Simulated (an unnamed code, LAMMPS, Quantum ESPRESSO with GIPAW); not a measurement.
# Melt-quench, DFT and GIPAW on a model silicate glass, part 2 of 3

LAMMPS, the unnamed code and Quantum ESPRESSO with GIPAW; PBEsol.

So far: A classical quench; Relaxing the model.

## (3) Electric field gradients

Nuclei with spin above ½ feel the field gradient, which sets the width and offset of their lines. It is a ground-state property, so one SCF run gives it.

This step: DFT, PBEsol, plane waves, default PAW files, scalar-relativistic, field gradients, on the relaxed atoms.

The input, input.yaml:

```yaml
crystal:
  lattice:
    - [7.21722236, 0.0, 0.0]
    - [0.0, 7.21722236, 0.0]
    - [0.0, 0.0, 7.21722236]
  atoms:
    - { symbol: Si, position: [0.19811939, 0.34426569, 0.31433341] }
    - { symbol: Si, position: [0.04471103, 0.722457, 0.30989247] }
[... 22 atom lines left out ...]
    - { symbol: O, position: [0.68282187, 0.14140778, 0.25855416] }
    - { symbol: O, position: [0.55088615, 0.95680023, 0.55155235] }
    - { symbol: O, position: [0.12839275, 0.13993941, 0.26299399] }
    - { symbol: O, position: [0.85547811, 0.14886254, 0.58290314] }
    - { symbol: O, position: [0.84937617, 0.81955948, 0.38209583] }
    - { symbol: O, position: [0.31385315, 0.42220309, 0.13145518] }
  symmetry: { detect: false }
kpoints:
  mp_grid: { grid: [2, 2, 2] }
scf:
  occupations: { method: fixed }
hamiltonian:
  xc: pbesol
  pseudopotentials: { kind: paw, frozen_core: stored }
output:
  forces: true
  stress: true
  efg: { quadrupole_moments_barn: { Ba: 0.236, Li: -0.0401, O: -0.02558 } }
```

Run with:

```
$ dft run input.yaml --threads 2 --pin off --max-ram 5120MiB --backend cpu --events-out ev --progress --plain --runs-dir out
```

Output:

```text
[... set-up, SCF cycles and energies left out ...]
--- PAW observables at the nuclei: V_zz in 10²¹ V/m², potentials from the cell's mean, atoms counted from 1 ---
  atom   1  Si V_zz =    -3.733695   η = 0.9682   by run symmetry: not_imposed
            electrostatic potential = -1358.069936 V   contact ρ = none
  atom   2  Si V_zz =    -2.822372   η = 0.3084   by run symmetry: not_imposed
            electrostatic potential = -1357.649157 V   contact ρ = none
  atom   3  Si V_zz =    +3.315370   η = 0.3286   by run symmetry: not_imposed
            electrostatic potential = -1358.551813 V   contact ρ = none
  atom   4  Si V_zz =    +3.159081   η = 0.5919   by run symmetry: not_imposed
            electrostatic potential = -1358.597341 V   contact ρ = none
  atom   5  Si V_zz =    +2.296663   η = 0.3191   by run symmetry: not_imposed
            electrostatic potential = -1358.376532 V   contact ρ = none
  atom   6  Ba V_zz =    -8.725094   η = 0.4555   by run symmetry: not_imposed   C_q = -49.7894 MHz
            electrostatic potential = -9621.358194 V   contact ρ = none
  atom   7  Ba V_zz =    -9.512566   η = 0.5516   by run symmetry: not_imposed   C_q = -54.2830 MHz
            electrostatic potential = -9621.793870 V   contact ρ = none
  atom   8  Ba V_zz =   -19.623685   η = 0.2729   by run symmetry: not_imposed   C_q = -111.9817 MHz
            electrostatic potential = -9621.577344 V   contact ρ = none
  atom   9  Li V_zz =    -0.145710   η = 0.4004   by run symmetry: not_imposed   C_q = +0.1413 MHz
            electrostatic potential = -170.201565 V   contact ρ = none
  atom  10  Li V_zz =    +0.208443   η = 0.3984   by run symmetry: not_imposed   C_q = -0.2021 MHz
            electrostatic potential = -170.549016 V   contact ρ = none
  atom  11  Li V_zz =    +0.395097   η = 0.1167   by run symmetry: not_imposed   C_q = -0.3831 MHz
            electrostatic potential = -169.861230 V   contact ρ = none
  atom  12  Li V_zz =    -0.161823   η = 0.9345   by run symmetry: not_imposed   C_q = +0.1569 MHz
            electrostatic potential = -169.740924 V   contact ρ = none
  atom  13  Li V_zz =    -0.170627   η = 0.6323   by run symmetry: not_imposed   C_q = +0.1654 MHz
            electrostatic potential = -170.763240 V   contact ρ = none
  atom  14  Li V_zz =    -0.341172   η = 0.5666   by run symmetry: not_imposed   C_q = +0.3308 MHz
            electrostatic potential = -170.067609 V   contact ρ = none
  atom  15  O  V_zz =    +5.753872   η = 0.0845   by run symmetry: not_imposed   C_q = -3.5589 MHz
            electrostatic potential = -622.046827 V   contact ρ = none
  atom  16  O  V_zz =    +4.266170   η = 0.3790   by run symmetry: not_imposed   C_q = -2.6387 MHz
            electrostatic potential = -621.987844 V   contact ρ = none
  atom  17  O  V_zz =    +4.752231   η = 0.3559   by run symmetry: not_imposed   C_q = -2.9394 MHz
            electrostatic potential = -622.084646 V   contact ρ = none
  atom  18  O  V_zz =    +8.968494   η = 0.2819   by run symmetry: not_imposed   C_q = -5.5472 MHz
            electrostatic potential = -621.315264 V   contact ρ = none
  atom  19  O  V_zz =    +4.100371   η = 0.0845   by run symmetry: not_imposed   C_q = -2.5362 MHz
            electrostatic potential = -622.275057 V   contact ρ = none
  atom  20  O  V_zz =    +7.711831   η = 0.5305   by run symmetry: not_imposed   C_q = -4.7699 MHz
            electrostatic potential = -620.726872 V   contact ρ = none
  atom  21  O  V_zz =    +5.020332   η = 0.3207   by run symmetry: not_imposed   C_q = -3.1052 MHz
            electrostatic potential = -622.458234 V   contact ρ = none
  atom  22  O  V_zz =    +3.819833   η = 0.3739   by run symmetry: not_imposed   C_q = -2.3626 MHz
            electrostatic potential = -622.453508 V   contact ρ = none
  atom  23  O  V_zz =    +5.495629   η = 0.3801   by run symmetry: not_imposed   C_q = -3.3992 MHz
            electrostatic potential = -622.568836 V   contact ρ = none
  atom  24  O  V_zz =    +4.875130   η = 0.4029   by run symmetry: not_imposed   C_q = -3.0154 MHz
            electrostatic potential = -621.988912 V   contact ρ = none
  atom  25  O  V_zz =    +4.329024   η = 0.1429   by run symmetry: not_imposed   C_q = -2.6776 MHz
            electrostatic potential = -622.564255 V   contact ρ = none
  atom  26  O  V_zz =    +4.759258   η = 0.1758   by run symmetry: not_imposed   C_q = -2.9437 MHz
            electrostatic potential = -622.277861 V   contact ρ = none
  atom  27  O  V_zz =    +3.788433   η = 0.2077   by run symmetry: not_imposed   C_q = -2.3432 MHz
            electrostatic potential = -622.393616 V   contact ρ = none
  atom  28  O  V_zz =    +4.990397   η = 0.5269   by run symmetry: not_imposed   C_q = -3.0867 MHz
            electrostatic potential = -622.494592 V   contact ρ = none
  atom  29  O  V_zz =    +9.234946   η = 0.4199   by run symmetry: not_imposed   C_q = -5.7120 MHz
            electrostatic potential = -620.784486 V   contact ρ = none
  atom  30  O  V_zz =    +9.347696   η = 0.1746   by run symmetry: not_imposed   C_q = -5.7818 MHz
            electrostatic potential = -621.033526 V   contact ρ = none
```

The job ended after 12 s (2 threads of Intel Xeon at 2.30GHz, shared host; peak memory 0.9 GiB; 19 s of CPU time).

The largest coupling is 112.0 MHz, on Ba8 (Ba[9]).

## (4) Ground state in pw.x

The magnetic response is built on the occupied wave functions of its own program, converged tightly since errors pass straight into the currents. One k-point at (¼, ¼, ¼) stands for the zone, which converges faster than Γ at the same cost.

A patched development version of Quantum ESPRESSO. The PAW files were made with ld1.x from the pslibrary 1.0.0 recipes, with GIPAW reconstruction switched on.

The input, scf.in:

```
&control
  calculation = 'scf'
  prefix = 'x'
  outdir = './tmp/'
  pseudo_dir = './'
/
&system
  ibrav = 0
  nat = 30
  ntyp = 4
  ecutwfc = 50
  ecutrho = 330
  nbnd = 82
  nosym = .true.
/
&electrons
  conv_thr = 1.0d-09
  mixing_beta = 0.7
  electron_maxstep = 100
/
ATOMIC_SPECIES
  Si 28.085 Si.pbesol-n-kjpaw_psl.1.0.0-gipaw.UPF
  Ba 137.327 Ba.pbesol-spn-kjpaw_psl.1.0.0-gipaw.UPF
  Li 6.940 Li.pbesol-sl-kjpaw_psl.1.0.0-gipaw.UPF
  O 15.999 O.pbesol-n-kjpaw_psl.1.0.0-gipaw.UPF
CELL_PARAMETERS angstrom
  7.21722236 0.00000000 0.00000000
  0.00000000 7.21722236 0.00000000
  0.00000000 0.00000000 7.21722236
ATOMIC_POSITIONS crystal
  Si 0.19811939 0.34426569 0.31433341
  Si 0.04471103 0.72245700 0.30989247
  Si 0.01318388 0.81572894 0.88158630
  Si 0.73746551 0.02044806 0.43882620
  Si 0.47899376 0.44235627 0.97099624
  Ba 0.66084791 0.46335307 0.44706263
  Ba 0.91094018 0.26749186 0.98844543
  Ba 0.41383685 0.94846194 0.12055732
  Li 0.70833698 0.67884158 0.87380171
  Li 0.36741338 0.80987989 0.65025552
  Li 0.08928077 0.02394618 0.52746489
  Li 0.37091835 0.15663580 0.67434811
  Li 0.67523493 0.05740553 0.75975010
  Li 0.19637497 0.54502172 0.65491965
  O 0.17394999 0.95308792 0.79373088
  O 0.30786000 0.35216477 0.50815703
  O 0.43471597 0.60007771 0.81251653
  O 0.09272914 0.77186774 0.09588627
  O 0.21617285 0.77277885 0.43992233
  O 0.01421999 0.49170684 0.31942566
  O 0.97358733 0.61575140 0.78233564
  O 0.66057649 0.51958275 0.08142337
  O 0.81217287 0.91486037 0.91385105
  O 0.51619730 0.23854861 0.87669862
  O 0.68282187 0.14140778 0.25855416
  O 0.55088615 0.95680023 0.55155235
  O 0.12839275 0.13993941 0.26299399
  O 0.85547811 0.14886254 0.58290314
  O 0.84937617 0.81955948 0.38209583
  O 0.31385315 0.42220309 0.13145518
K_POINTS crystal
  1
  0.25 0.25 0.25 1
```

Run with:

```
$ mpirun -np 4 pw.x -in scf.in > scf.out
```

Output:

```text
[...]
as large as its charge; the limit is 4.5
     Functions over the limit replaced by smooth ones with the moment of the charge, as mend_augmentation asks: 4
     This moves results (see INPUT_PW). Waves and levels in the save fit builds from 8.0dev_s219 on
     WARNING: with nosym the typed k points are used as they stand, and they do not fill a uniform mesh. If they are an irreducible set, use K_POINTS automatic, or type the whole mesh

     bravais-lattice index     =            0
     lattice parameter (alat)  =      13.6386  a.u.
     unit-cell volume          =    2536.9205 (a.u.)^3
     number of atoms/cell      =           30
     number of atomic types    =            4
     number of electrons       =       164.00
     number of Kohn-Sham states=           82
     kinetic-energy cutoff     =      50.0000  Ry
     charge density cutoff     =     330.0000  Ry
     scf convergence threshold =      1.0E-09
     mixing beta               =       0.7000
     number of iterations used =            8  plain     mixing
     Exchange-correlation= SLA-PW-PSX-PSC
                           (   1   4  10   8   0   0   0)
[...]
Si                4.00    28.08500     Si( 1.00)
     Ba               10.00   137.32700     Ba( 1.00)
     Li                3.00     6.94000     Li( 1.00)
     O                 6.00    15.99900     O ( 1.00)

     No symmetry found
[...]
number of k points=     1
[...]
Dense  grid:   256935 G-vectors     FFT dimensions: (  80,  80,  80)

     Smooth grid:   121409 G-vectors     FFT dimensions: (  64,  64,  64)

     Check: negative core charge=   -0.000003

     Initial potential from superposition of free atoms

     starting charge     163.9215, renormalised to     164.0000
     Starting wfcs are  129 randomized atomic wfcs

     Self-consistent Calculation

     iteration #  1     ecut=    50.00 Ry     beta= 0.70
     Davidson diagonalization with overlap
     ethr =  1.00E-02,  avg # of iterations =  2.0

     total energy              =   -2263.23733392 Ry
     estimated scf accuracy    <       8.44342790 Ry

     iteration #  2     ecut=    50.00 Ry     beta= 0.70
     Davidson diagonalization with overlap
     ethr =  5.15E-03,  avg # of iterations =  5.0

     total energy              =   -2267.46618463 Ry
     estimated scf accuracy    <       9.83208715 Ry

     iteration #  3     ecut=    50.00 Ry     beta= 0.70
     Davidson diagonalization with overlap
     ethr =  5.15E-03,  avg # of iterations =  2.0

     total energy              =   -2266.76380698 Ry
     estimated scf accuracy    <       2.37501392 Ry

     iteration #  4     ecut=    50.00 Ry     beta= 0.70
     Davidson diagonalization with overlap
     ethr =  1.45E-03,  avg # of iterations =  6.0

     total energy              =   -2269.18703837 Ry
     estimated scf accuracy    <       2.15323851 Ry

     iteration #  5     ecut=    50.00 Ry     beta= 0.70
     Davidson diagonalization with overlap
     ethr =  1.31E-03,  avg # of iterations =  1.0

     total energy              =   -2268.63790666 Ry
     estimated scf accuracy    <       1.25655121 Ry

     iteration #  6     ecut=    50.00 Ry     beta= 0.70
     Davidson diagonalization with overlap
     ethr =  7.66E-04,  avg # of iterations =  4.0

     total energy              =   -2268.97965423 Ry
     estimated scf accuracy    <       0.02670151 Ry

[...]
total energy              =   -2269.03788284 Ry
[...]
iteration # 30     ecut=    50.00 Ry     beta= 0.70
     Davidson diagonalization with overlap
     ethr =  5.48E-12,  avg # of iterations =  2.0

     total energy              =   -2269.03788284 Ry
     estimated scf accuracy    <          9.2E-09 Ry

     iteration # 31     ecut=    50.00 Ry     beta= 0.70
     Davidson diagonalization with overlap
     ethr =  5.48E-12,  avg # of iterations =  2.0

     total energy              =   -2269.03788284 Ry
     estimated scf accuracy    <          1.1E-09 Ry

     iteration # 32     ecut=    50.00 Ry     beta= 0.70
     Davidson diagonalization with overlap
     ethr =  6.97E-13,  avg # of iterations =  8.0

     End of self-consistent calculation
     [one-electron energies left out]

!    total energy              =   -2269.03788284 Ry
     total all-electron energy =    -54183.193483 Ry
     estimated scf accuracy    <          3.5E-10 Ry

     The total energy is the sum of the following terms:
     one-electron contribution =    -262.93439666 Ry
     hartree contribution      =     220.88206462 Ry
     xc contribution           =    -232.78986182 Ry
     ewald contribution        =    -569.41589605 Ry
     one-center paw contrib.   =   -1424.77979293 Ry

     convergence has been achieved in  32 iterations
[...]
JOB DONE.
```

(Part 2 of 3 ends here.)

[Banner, clock, file and message-heading lines were taken out of the pw.x and gipaw.x logs.]

[Logs are printed without paths, hosts, clocks, repeated set-up lines and the standing remarks that a program may print on its own settings, such as how far it seeks lower states.]

[Hosts, paths, dates, database ids (printed as entryN), source tags and the programs' standing remarks are cut or masked in the printed files.]

[Where a shifted k mesh is named, it is that of the shielding runs; field gradients and relaxations by the unnamed code can have run on the unshifted mesh.]

[This study's Quantum ESPRESSO runs used a patched development version (8.0dev).]
